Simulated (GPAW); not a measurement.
# Calculated records

Some values are withheld and marked by numbers in brackets.

```cif
data_y2co2
_symmetry_space_group_name_H-M 'P 1'
_symmetry_Int_Tables_number 1
_cell_length_a 3.4892
_cell_length_b 3.4892
_cell_length_c 21.1292
_cell_angle_alpha 90.000
_cell_angle_beta 90.000
_cell_angle_gamma 120.000
_cell_volume 222.78
loop_
_atom_site_label
_atom_site_type_symbol
_atom_site_fract_x
_atom_site_fract_y
_atom_site_fract_z
_atom_site_occupancy
O1 O 0.33333 0.66667 0.37862 1
Y2 Y 0.66667 0.33333 0.41461 1
C3 C 0.00000 0.00000 0.50000 1
Y4 Y 0.33333 0.66667 0.58539 1
O5 O 0.66667 0.33333 0.62138 1
_calc_subject 'Screening of a field by Y2CO2 MXene monolayer'
_calc_method 'GPAW, PAW setups; slab in vacuum (and 2 further levels or steps)'
_calc_program 'GPAW 26.7.0'
_calc_settings_of_one_run 'mode pw, cutoff 500 eV, PBE, k mesh (9, 9), fermi-dirac smearing, smearing width 0.05 eV, nbands 160, dipole on, probe 5.8 Å, vac 8 Å'
_calc_cost '9 runs, 13 min in all on 1 thread of INTEL XEON PLATINUM 8581C at 2.30GHz (Emerald Rapids), shared host (the runs of this entry)'
_calc_notes 'The layer’s cell and atoms come from the relaxation; spin-orbit coupling and temperature are left out.'
_calc_work_function_upper_and_lower_face '5.806 and 5.817 eV'
_calc_dipole_along_the_normal '6.4e-4 e Å'
_calc_induced_dipole_per_field '[1]'
_calc_out_of_plane_polarisability_per_area_alpha_eps_0_a '6.01 Å'
```

Q: Give the missing entries.

[1] induced dipole per field (Y2CO2 MXene monolayer): 0.350 e Å per V/Å. The field induces 0.350 e Å per V/Å, a polarisable thickness α/(ε0 A) of 6.01 Å beside 5.13 Å between the outermost nuclei. A perfect conductor would give the distance between its two image planes; a dielectric of thickness t gives t(1 - 1/ε).

[Logs are printed without paths, hosts, clocks, repeated set-up lines and the standing remarks that a program may print on its own settings, such as how far it seeks lower states.]

[Hosts, paths, dates, database ids (printed as entryN), source tags and the programs' standing remarks are cut or masked in the printed files.]
